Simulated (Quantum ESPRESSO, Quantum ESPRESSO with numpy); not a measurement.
# Band extrema and thermoelectric coefficients of Ca2SeO (invented, started as CuAu-ordered zincblende), part 6 of 6

Aim: where do the bands of Ca2SeO (invented, started as CuAu-ordered zincblende) have their extrema, how heavy are electrons and holes, and what Seebeck coefficient follows?

Quantum ESPRESSO 7.5; DFT PBEsol, scalar-relativistic, plane waves, GBRV ultrasoft pseudopotentials.

So far, gap on the ground-state mesh (eV): step 2 (a first look on a coarse mesh) 2.18; step 3 (relaxation) 1.83. The relaxed cell has a = 4.569, c = 3.948 Å (conventional setting).

### 7. Effective masses

Central differences along 13 directions give the curvature at each extremum. Two step lengths are used, which the caption names.

File bands.in:

```
 &control
  verbosity = 'high'
    calculation='bands',
    prefix='x',
    outdir='./tmp',
    pseudo_dir='./pseudo',
 /
 &system
  nbnd = 26
    ibrav=0,
    nat=4,
    ntyp=3,
    ecutwfc=45.0,
    ecutrho=270.0,
    occupations='fixed',
 /
 &electrons
  diago_full_acc = .true.
  diago_thr_init = 1.0d-9
    conv_thr=1.0d-12,
    mixing_beta=0.7,
    electron_maxstep=100,
 /
ATOMIC_SPECIES
 O      15.9990  O.upf
 Se     78.9710  Se.upf
 Ca     40.0780  Ca.upf
CELL_PARAMETERS angstrom
     4.569272254    0.000000000    0.000000000
     0.000000000    4.569272254    0.000000000
     0.000000000    0.000000000    3.947501312
ATOMIC_POSITIONS crystal
 O      0.000000000   0.000000000   0.000000000
 Se     0.500000000   0.500000000   0.500000000
 Ca     0.000000000   0.500000000   0.000000000
 Ca     0.500000000   0.000000000   1.000000000
K_POINTS crystal
 159
   0.000000000  0.000000000  0.000000000 1
   0.005817778  0.000000000  0.000000000 1
   0.000000000  0.005817778  0.000000000 1
   0.000000000  0.000000000  0.005026115 1
   0.004113790  0.004113790  0.000000000 1
   0.004113790 -0.004113790  0.000000000 1
   0.004113790  0.000000000  0.003554000 1
   0.004113790  0.000000000 -0.003554000 1
      [... 151 more points cut here ...]
```

Started as:

```
$ OMP_NUM_THREADS=1 mpirun -n 4 pw.x -nk 4 -in bands.in > bands.out
```

The log of the run:

```text
[banner, memory and clock lines left out]
Program PWSCF v.7.5

     Atomic positions and unit cell read from directory:
     ./tmp/x.save/

     Message from routine setup:
     using ibrav=0 with symmetry is DISCOURAGED, use correct ibrav instead

     G-vector sticks info

     bravais-lattice index     =            0
     lattice parameter (alat)  =       8.6347  a.u.
     unit-cell volume          =     556.1769 (a.u.)^3
     number of atoms/cell      =            4
     number of atomic types    =            3
     number of electrons       =        32.00
     number of Kohn-Sham states=           26
     kinetic-energy cutoff     =      45.0000  Ry
     charge density cutoff     =     270.0000  Ry
     Exchange-correlation= SLA  PW   PSX  PSC
                           (   1   4  10   8   0   0   0)

     celldm(1)=   8.634673  celldm(2)=   0.000000  celldm(3)=   0.000000
     celldm(4)=   0.000000  celldm(5)=   0.000000  celldm(6)=   0.000000

     crystal axes: (cart. coord. in units of alat)
               a(1) = (   1.000000   0.000000   0.000000 )
               a(2) = (   0.000000   1.000000   0.000000 )
               a(3) = (   0.000000   0.000000   0.863923 )

     reciprocal axes: (cart. coord. in units 2 pi/alat)
               b(1) = (  1.000000  0.000000  0.000000 )
               b(2) = (  0.000000  1.000000  0.000000 )
               b(3) = (  0.000000  0.000000  1.157510 )

     PseudoPot. # 1 for O  read from file:
     ./pseudo/O.upf
     Pseudo is Ultrasoft + core correction, Zval =  6.0
     Using radial grid of  737 points,  5 beta functions with:
                l(1) =   0
                l(2) =   0
                l(3) =   1
                l(4) =   1
                l(5) =   2
     Q(r) pseudized with  8 coefficients,  rinner =    0.900   0.900   0.900
                                                       0.900   0.900

     PseudoPot. # 2 for Se read from file:
     ./pseudo/Se.upf
     Pseudo is Ultrasoft + core correction, Zval =  6.0
     Using radial grid of  877 points,  6 beta functions with:
                l(1) =   0
                l(2) =   0
                l(3) =   1
                l(4) =   1
                l(5) =   2
                l(6) =   2
     Q(r) pseudized with  8 coefficients,  rinner =    1.300   1.300   1.300
                                                       1.300   1.300

     PseudoPot. # 3 for Ca read from file:
     ./pseudo/Ca.upf
     Pseudo is Ultrasoft + core correction, Zval = 10.0
     Using radial grid of  845 points,  6 beta functions with:
                l(1) =   0
                l(2) =   0
                l(3) =   1
                l(4) =   1
                l(5) =   2
                l(6) =   2
     Q(r) pseudized with  8 coefficients,  rinner =    1.500   1.500   1.500
                                                       1.500   1.500

     atomic species   valence    mass     pseudopotential
     O                 6.00    15.99900     O ( 1.00)
     Se                6.00    78.97100     Se( 1.00)
     Ca               10.00    40.07800     Ca( 1.00)

     16 Sym. Ops., with inversion, found

   Cartesian axes

     site n.     atom                  positions (alat units)
         1        O      tau(   1) = (   0.0000000   0.0000000   0.0000000  )
         2        Se     tau(   2) = (   0.5000000   0.5000000   0.4319617  )
         3        Ca     tau(   3) = (   0.0000000   0.5000000   0.0000000  )
         4        Ca     tau(   4) = (   0.5000000   0.0000000   0.8639234  )

   Crystallographic axes

     site n.     atom                  positions (cryst. coord.)
         1        O      tau(   1) = (  0.0000000  0.0000000  0.0000000  )
         2        Se     tau(   2) = (  0.5000000  0.5000000  0.5000000  )
         3        Ca     tau(   3) = (  0.0000000  0.5000000  0.0000000  )
         4        Ca     tau(   4) = (  0.5000000  0.0000000  1.0000000  )

     number of k points=   159
                       cart. coord. in units 2pi/alat
        k(    1) = (   0.0000000   0.0000000   0.0000000), wk =   0.0125786
        k(    2) = (   0.0058178   0.0000000   0.0000000), wk =   0.0125786
        k(    3) = (   0.0000000   0.0058178   0.0000000), wk =   0.0125786
        k(    4) = (   0.0000000   0.0000000   0.0058178), wk =   0.0125786
        k(    5) = (   0.0041138   0.0041138   0.0000000), wk =   0.0125786
        k(    6) = (   0.0041138  -0.0041138   0.0000000), wk =   0.0125786
        [...]

                       cryst. coord.
        k(    1) = (   0.0000000   0.0000000   0.0000000), wk =   0.0125786
        k(    2) = (   0.0058178   0.0000000   0.0000000), wk =   0.0125786
        k(    3) = (   0.0000000   0.0058178   0.0000000), wk =   0.0125786
        k(    4) = (   0.0000000   0.0000000   0.0050261), wk =   0.0125786
        k(    5) = (   0.0041138   0.0041138   0.0000000), wk =   0.0125786
        k(    6) = (   0.0041138  -0.0041138   0.0000000), wk =   0.0125786
        [...]

     Dense  grid:    41667 G-vectors     FFT dimensions: (  45,  45,  40)

     Smooth grid:    22707 G-vectors     FFT dimensions: (  40,  40,  32)

     Dynamical RAM for                 wfc:       1.12 MB

     Dynamical RAM for     wfc (w. buffer):       1.12 MB

     Dynamical RAM for           str. fact:       1.91 MB

     Dynamical RAM for           local pot:       0.00 MB

     Dynamical RAM for          nlocal pot:       2.90 MB

     Dynamical RAM for                qrad:       3.96 MB

     Dynamical RAM for          rho,v,vnew:       3.76 MB

     Dynamical RAM for           G-vectors:       2.56 MB

     Dynamical RAM for          h,s,v(r/c):       0.12 MB

     Dynamical RAM for          <psi|beta>:       0.03 MB

     Dynamical RAM for                 psi:       2.25 MB

     Dynamical RAM for                hpsi:       2.25 MB

     Dynamical RAM for                spsi:       2.25 MB

     Dynamical RAM for      wfcinit/wfcrot:       2.27 MB

     Dynamical RAM for           addusdens:      30.36 MB

     Check: negative core charge=   -0.000002

     The potential is recalculated from file :
     ./tmp/x.save/charge-density

     Starting wfcs are   28 randomized atomic wfcs

     Band Structure Calculation
     Davidson diagonalization with overlap

     Computing kpt #:     1  of    40 on this pool

     Computing kpt #:     2  of    40 on this pool

     Computing kpt #:     3  of    40 on this pool

     Computing kpt #:     4  of    40 on this pool

     Computing kpt #:     5  of    40 on this pool

     Computing kpt #:     6  of    40 on this pool

     Computing kpt #:     7  of    40 on this pool

     Computing kpt #:     8  of    40 on this pool

     Computing kpt #:     9  of    40 on this pool

     Computing kpt #:    10  of    40 on this pool

     Computing kpt #:    11  of    40 on this pool

     Computing kpt #:    12  of    40 on this pool

     Computing kpt #:    13  of    40 on this pool

     Computing kpt #:    14  of    40 on this pool

     Computing kpt #:    15  of    40 on this pool

     Computing kpt #:    16  of    40 on this pool

[...]
Computing kpt #:    33  of    40 on this pool

     Computing kpt #:    34  of    40 on this pool

     Computing kpt #:    35  of    40 on this pool

     Computing kpt #:    36  of    40 on this pool

     Computing kpt #:    37  of    40 on this pool

     Computing kpt #:    38  of    40 on this pool

     Computing kpt #:    39  of    40 on this pool

     Computing kpt #:    40  of    40 on this pool

     ethr =  1.00E-09,  avg # of iterations = 42.6

     End of band structure calculation

          k = 0.0000 0.0000 0.0000 (  2771 PWs)   bands (ev):

   -32.6417 -32.5293 -14.0132 -14.0132 -13.7907 -13.6720 -13.4891 -13.4891
    -9.0511  -5.5488   4.8373   4.8373   5.4087   6.0668   6.0668   6.2705
     8.0994   9.3598   9.4801   9.7757  10.6845  10.6845  13.1022  13.1022
    13.6329  13.6404

          k = 0.0058 0.0000 0.0000 (  2783 PWs)   bands (ev):

   -32.6417 -32.5293 -14.0132 -14.0132 -13.7907 -13.6720 -13.4892 -13.4891
    -9.0509  -5.5488   4.8368   4.8374   5.4087   6.0659   6.0665   6.2703
     8.0997   9.3603   9.4809   9.7762  10.6846  10.6851  13.1020  13.1025
    13.6329  13.6405

          k = 0.0000 0.0058 0.0000 (  2783 PWs)   bands (ev):

   -32.6417 -32.5293 -14.0132 -14.0132 -13.7907 -13.6720 -13.4892 -13.4891
    -9.0509  -5.5488   4.8368   4.8374   5.4087   6.0659   6.0665   6.2703
     8.0997   9.3603   9.4809   9.7762  10.6846  10.6851  13.1020  13.1025
    13.6329  13.6405

          k = 0.0000 0.0000 0.0058 (  2771 PWs)   bands (ev):

   -32.6417 -32.5293 -14.0132 -14.0132 -13.7907 -13.6720 -13.4891 -13.4891
    -9.0511  -5.5487   4.8373   4.8373   5.4076   6.0666   6.0666   6.2697
     8.1008   9.3598   9.4813   9.7761  10.6849  10.6849  13.1020  13.1020
    13.6329  13.6405

     [... levels at further points cut ...]
          k = 0.0336-0.5336-0.6123 (  2850 PWs)   bands (ev):

   -32.5856 -32.5739 -13.9331 -13.8662 -13.8382 -13.8280 -13.8065 -13.5935
    -8.4634  -5.1014   3.0725   3.8602   4.5422   4.7834   5.4355   6.0453
    10.5937  10.6400  10.7647  11.9215  12.0989  12.5105  12.8010  12.8367
    13.1393  14.1128

     XML data file, pseudopotentials, collected wavefunctions
```

The job ended after 36 s (4 MPI ranks of Intel Xeon Platinum 8375C at 2.90GHz (Ice Lake), shared host; peak memory 0.09 GiB; 2.4 min of CPU time).

This step gave:

```
gap                             : 1.829 eV
least direct gap at the extrema : 1.829 eV
```

Principal masses from central differences at 0.008 and 0.03 1/Å; none where several bands meet, where no mass tensor could be fitted or where the gap at the point is too small for a parabola; 0.04 and 0.08 1/Å away from Γ, extrapolated to zero step, since the plane-wave count jumps with k. Band extrema:

| band | point | k1 | k2 | k3 | valleys in the zone | degeneracy | E - E_VBM (eV) | direct gap there (eV) | m1 (m_e) | m2 (m_e) | m3 (m_e) | DOS mass of one valley (m_e) | conductivity mass (m_e) | non-parabolicity (1/eV) |
| --- | --- | --- | --- | --- | --- | --- | --- | --- | --- | --- | --- | --- | --- | --- |
| conduction | Γ | 0 | 0 | 0 | 1 | 1 | 1.829 | 1.829 | 0.177 | 0.739 | 0.739 | 0.459 | 0.359 | - |
| valence | Γ | 0 | 0 | 0 | 1 | 1 | 0 | 1.829 | 0.295 | 1.05 | 1.05 | 0.688 | 0.567 | - |
| valence | R | 0 | -0.5 | -0.5 | 2 | 1 | -0.2022 | 4.512 | 0.704 | 1.13 | 1.6 | 1.09 | 1.03 | - |

Cartesian directions of the cell. Directional masses, by row:

```csv
band,point,branch from the edge,offset from the edge (eV),m along 100 (m_e),m along 010 (m_e),m along 001 (m_e),m along 110 (m_e),m along 101 (m_e),m along 011 (m_e),m along 111 (m_e)
conduction,Γ,1,0,0.739,0.739,0.177,0.738,0.286,0.286,0.359
valence,Γ,1,0,1.05,1.05,0.295,1.05,0.461,0.461,0.566
valence,R,1,0,0.704,1.6,1.13,0.978,0.869,1.33,1.03
```

Band alignment, in eV, zero at the valence-band maximum:

```csv
,energy (eV)
conduction Γ,1.83
valence Γ,0.00
valence R,-0.20
```

The refined gap is 1.829 eV, within a few meV of the value on the ground-state mesh.

### 8. Transport from the interpolated bands

The bands are interpolated by star functions and summed on a fine mesh. With rigid bands and one relaxation time τ, the Seebeck coefficient is free of τ and the conductivities scale with it.

This step: DFT PBEsol, scalar-relativistic, plane waves, GBRV ultrasoft pseudopotentials (Quantum ESPRESSO with numpy post-processing).

This step gave:

```yaml
hole_density_of_states_mass_at_300_k: 0.798 m_e, all valleys
electron_density_of_states_mass_at_300_k: 0.464 m_e, all valleys; rough where light
gap_used: 1.829 eV
```

Rigid bands, constant relaxation time; rows that the mesh does not resolve are left out; y agrees with x. Transport, by row, the first 40 of 48 rows:

```csv
T (K),"doping (cm^-3, + holes)",mu - E_VBM (eV),S x (uV/K),S z (uV/K),sigma/tau x (1/(Ω m s)),sigma/tau z (1/(Ω m s)),kappa_e/tau x (W/(m K s)),kappa_e/tau z (W/(m K s)),S² sigma/tau x (W/(m K² s)),S² sigma/tau z (W/(m K² s)),"R_H, B along z (cm³/C)",Lorenz number (1e-8 V²/K²),conductivity mass (m_e),minority/majority carriers,mean S with tau ~ 1/DOS (uV/K)
300,-1.00e21,2.454,-17.2,-17,2.60e19,9.80e19,1.89e14,7.19e14,7.74e9,2.83e10,-0.00614,2.44,0.563,1.00e-43,-6
300,-3.00e20,2.14,-35.6,-33.2,9.08e18,3.62e19,6.53e13,2.60e14,1.15e10,4.00e10,-0.0208,2.39,0.467,6.50e-38,-16.3
300,-1.00e20,1.986,-66.3,-64,3.30e18,1.39e19,2.26e13,9.44e13,1.45e10,5.70e10,-0.0625,2.27,0.412,7.80e-35,-37.3
300,-3.00e19,1.895,-127.7,-126.2,1.04e18,4.50e18,6.52e12,2.77e13,1.70e10,7.16e10,-0.208,2.06,0.385,8.80e-33,-89.2
300,-1.00e19,1.846,-205,-203.6,3.55e17,1.54e18,2.08e12,8.90e12,1.49e10,6.37e10,-0.626,1.94,0.376,1.80e-31,-161
300,-3.00e18,1.807,-301.7,-300.1,1.07e17,4.66e17,6.09e11,2.62e12,9.77e9,4.20e10,-2.09,1.88,0.372,2.60e-30,-254.9
300,-1.00e18,1.776,-394.2,-392.5,3.59e16,1.56e17,2.01e11,8.69e11,5.58e9,2.40e10,-6.27,1.86,0.371,2.60e-29,-346.5
300,-1.00e17,1.716,-591.7,-589.8,3.59e15,1.56e16,2.01e10,8.66e10,1.26e9,5.44e9,-62.7,1.85,0.371,2.70e-27,-543.6
300,1.00e17,0.134,677.1,646,2.17e15,5.93e15,1.44e10,2.77e10,9.96e8,2.47e9,63.8,1.84,0.823,2.70e-27,590
300,1.00e18,0.0741,479.4,448.1,2.17e16,5.90e16,1.44e11,2.77e11,4.98e9,1.19e10,6.38,1.84,0.826,2.60e-29,392.3
300,3.00e18,0.0449,386.2,354.6,6.48e16,1.75e17,4.34e11,8.29e11,9.67e9,2.21e10,2.12,1.85,0.832,2.80e-30,299.2
300,1.00e19,0.0109,287.5,254.8,2.14e17,5.66e17,1.45e12,2.73e12,1.77e10,3.67e10,0.637,1.89,0.851,2.30e-31,200.8
300,3.00e19,-0.0252,205.4,170.1,6.26e17,1.56e18,4.41e12,7.94e12,2.64e10,4.51e10,0.213,1.99,0.902,1.90e-32,119.3
300,1.00e20,-0.0781,134.8,93.6,1.97e18,4.09e18,1.53e13,2.39e13,3.58e10,3.58e10,0.0641,2.26,1.05,7.30e-34,47.7
300,3.00e20,-0.147,105.4,54.3,5.45e18,7.84e18,4.86e13,5.75e13,6.06e10,2.32e10,0.022,2.75,1.35,1.70e-35,2.7
300,1.00e21,-0.236,97.2,59.5,1.80e19,1.49e19,1.38e14,1.15e14,1.70e11,5.27e10,0.00814,2.56,1.66,1.60e-37,-4.6
600,-1.00e21,2.45,-34.5,-34.5,2.58e19,9.77e19,3.68e14,1.40e15,3.07e10,1.16e11,-0.00614,2.39,0.566,2.00e-22,-12.9
600,-3.00e20,2.132,-69.5,-65.3,8.99e18,3.56e19,1.22e14,4.84e14,4.34e10,1.52e11,-0.0208,2.27,0.473,3.10e-19,-34.9
600,-1.00e20,1.97,-122.9,-118.5,3.22e18,1.34e19,4.08e13,1.65e14,4.87e10,1.88e11,-0.0626,2.07,0.426,2.10e-17,-78.2
600,-3.00e19,1.863,-205.4,-201.7,1.01e18,4.26e18,1.18e13,4.85e13,4.24e10,1.73e11,-0.209,1.92,0.404,5.70e-16,-154.9
600,-1.00e19,1.792,-292.9,-289.4,3.40e17,1.45e18,3.88e12,1.59e13,2.91e10,1.21e11,-0.627,1.86,0.398,6.70e-15,-240.1
600,-3.00e18,1.725,-393.9,-390.5,1.02e17,4.37e17,1.15e12,4.75e12,1.59e10,6.66e10,-2.09,1.83,0.395,8.20e-14,-340.3
600,-1.00e18,1.666,-487.8,-484.4,3.42e16,1.46e17,3.84e11,1.58e12,8.14e9,3.42e10,-6.27,1.83,0.394,7.60e-13,-433.9
600,-1.00e17,1.547,-685.9,-682.5,3.42e15,1.46e16,3.84e10,1.58e11,1.61e9,6.80e9,-62.7,1.82,0.394,7.70e-11,-631.8
600,1.00e17,0.3429,849.3,766.2,1.90e15,3.35e15,3.66e10,3.57e10,1.37e9,1.97e9,69.8,2.54,1.18,7.70e-11,697.3
600,1.00e18,0.2237,651.2,568,1.90e16,3.34e16,3.66e11,3.56e11,8.05e9,1.08e10,6.98,2.54,1.18,7.70e-13,499.1
600,3.00e18,0.1666,557.1,473.8,5.69e16,9.99e16,1.10e12,1.07e12,1.77e10,2.24e10,2.33,2.54,1.19,8.50e-14,404.8
600,1.00e19,0.1032,455.5,371.8,1.89e17,3.28e17,3.65e12,3.54e12,3.92e10,4.53e10,0.7,2.56,1.2,7.50e-15,302.5
600,3.00e19,0.0434,366.6,282,5.63e17,9.40e17,1.08e13,1.04e13,7.57e10,7.48e10,0.235,2.59,1.23,7.90e-16,211.9
600,1.00e20,-0.028,280.2,193.9,1.84e18,2.74e18,3.50e13,3.27e13,1.44e11,1.03e11,0.0718,2.67,1.32,5.90e-17,120.3
600,3.00e20,-0.1037,220,135.1,5.31e18,6.23e18,9.53e13,8.34e13,2.57e11,1.14e11,0.0252,2.71,1.51,4.60e-18,51.7
600,1.00e21,-0.2012,167.9,101.5,1.69e19,1.33e19,2.50e14,1.77e14,4.76e11,1.37e11,0.00847,2.39,1.8,2.10e-19,8.5
900,-1.00e21,2.441,-51.1,-51.3,2.55e19,9.68e19,5.25e14,2.03e15,6.65e10,2.55e11,-0.00612,2.31,0.572,4.90e-15,-19.7
900,-3.00e20,2.118,-100.2,-95.6,8.83e18,3.48e19,1.71e14,6.75e14,8.87e10,3.18e11,-0.0208,2.15,0.483,1.10e-12,-55.4
900,-1.00e20,1.943,-166.7,-161.2,3.14e18,1.28e19,5.68e13,2.27e14,8.72e10,3.33e11,-0.0627,1.98,0.443,3.00e-11,-113.7
900,-3.00e19,1.814,-257.5,-252.2,9.69e17,4.03e18,1.68e13,6.71e13,6.42e10,2.56e11,-0.209,1.88,0.425,5.30e-10,-200.8
900,-1.00e19,1.718,-348,-342.8,3.26e17,1.36e18,5.55e12,2.22e13,3.95e10,1.60e11,-0.627,1.84,0.42,5.50e-9,-290.1
900,-3.00e18,1.62,-450.3,-445.1,9.82e16,4.10e17,1.66e12,6.66e12,1.99e10,8.13e10,-2.09,1.83,0.418,6.40e-8,-391.8
900,-1.00e18,1.534,-544.5,-539.4,3.28e16,1.37e17,5.53e11,2.22e12,9.71e9,3.99e10,-6.28,1.82,0.417,5.90e-7,-485.9
900,-1.00e17,1.355,-742.6,-737.6,3.28e15,1.37e16,5.58e10,2.22e11,1.81e9,7.46e9,-62.8,1.83,0.417,5.90e-5,-684.1
```

Mean of the diagonal. The Seebeck coefficient by p-type doping:

| p-type doping (cm^-3) | 300 K (μV/K) | 600 K (μV/K) | 900 K (μV/K) |
| --- | --- | --- | --- |
| 1.0e17 | 667 | 822 | 934 |
| 1.0e18 | 469 | 624 | 736 |
| 3.0e18 | 376 | 529 | 641 |
| 1.0e19 | 277 | 428 | 538 |
| 3.0e19 | 194 | 338 | 446 |
| 1.0e20 | 121 | 251 | 348 |
| 3.0e20 | 88.4 | 192 | 268 |
| 1.0e21 | 84.7 | 146 | 194 |

The density of states has structure finer than the step of the table below, so its rows give means over 0.2 eV, whole bins alone (the curve runs from -1.5 to 3.32 eV). Peaks (eV: height): -0.84: 4.81, -0.54: 6.70.

Table of density of states by energy, zero at the valence-band maximum; means over each step:

```
energy (eV)  density of states (states/eV/cell)
       -1.4                                7.75
       -1.2                                4.43
       -1.0                                3.76
       -0.8                                4.32
       -0.6                                5.18
       -0.4                                4.11
       -0.2                               0.758
        0.0                              0.0499
        0.2                                   0
        0.4                                   0
        0.6                                   0
        0.8                                   0
        1.0                                   0
        1.2                                   0
        1.4                                   0
        1.6                                   0
        1.8                              0.0114
        2.0                              0.0851
        2.2                               0.151
        2.4                               0.219
        2.6                               0.291
        2.8                               0.390
        3.0                               0.549
        3.2                               0.809
```

Settings: bands on 12×12×14 points, 1445 star functions (5 a point), sums on 70×70×81; no shift of the gap.

The thermal density-of-states mass of electrons, 0.46 mₑ, agrees with 0.46 mₑ from the curvature and the valley count.

### 9. What came out

| Quantity | Value |
| --- | --- |
| gap | 1.829 eV, direct |
| valence-band maximum | Γ |
| conduction-band minimum | Γ |
| electron masses (mₑ) | 0.177, 0.739, 0.739 |
| hole masses (mₑ) | 0.295, 1.05, 1.05 |
| Seebeck coefficient at 300 K, n-type 1e19 cm⁻³ (x, y, z) | -205, -205, -204 µV/K |
| Seebeck coefficient at 300 K, p-type 1e19 cm⁻³ (x, y, z) | 288, 288, 255 µV/K |

What this shows: Ca2SeO (invented, started as CuAu-ordered zincblende) has a direct gap of 1.83 eV at this level, from Γ to Γ, with conductivity masses of 0.36 mₑ (from the curvature) for electrons and 0.57 mₑ for holes. The conduction valley is strongly anisotropic: its heaviest mass is 4.2 times its lightest. At 1e20 cm⁻³ and 300 K the power factor over τ is larger for holes, by a factor of 1.2; equal relaxation times are assumed, which favours heavy bands. Between 1e17 and 1e18 cm⁻³ the Seebeck coefficient of holes falls by 198 µV/K, the (k/e) ln 10 = 198 µV/K a decade of a non-degenerate gas. Semilocal functionals usually give gaps that are too small, and light masses that are too light along with them. Spin–orbit coupling is left out, which can shift and split bands of the heavier elements. The structure was built on a prototype and is not known to exist; its stability against other structures was not tested. The relaxation ended in space group P4/mmm.

[Launcher and loader lines and one remark on files are left out of these logs.]

[Logs are printed without paths, hosts, clocks, repeated set-up lines and the standing remarks that a program may print on its own settings, such as how far it seeks lower states.]

[Hosts, paths, dates, database ids (printed as entryN), source tags and the programs' standing remarks are cut or masked in the printed files.]
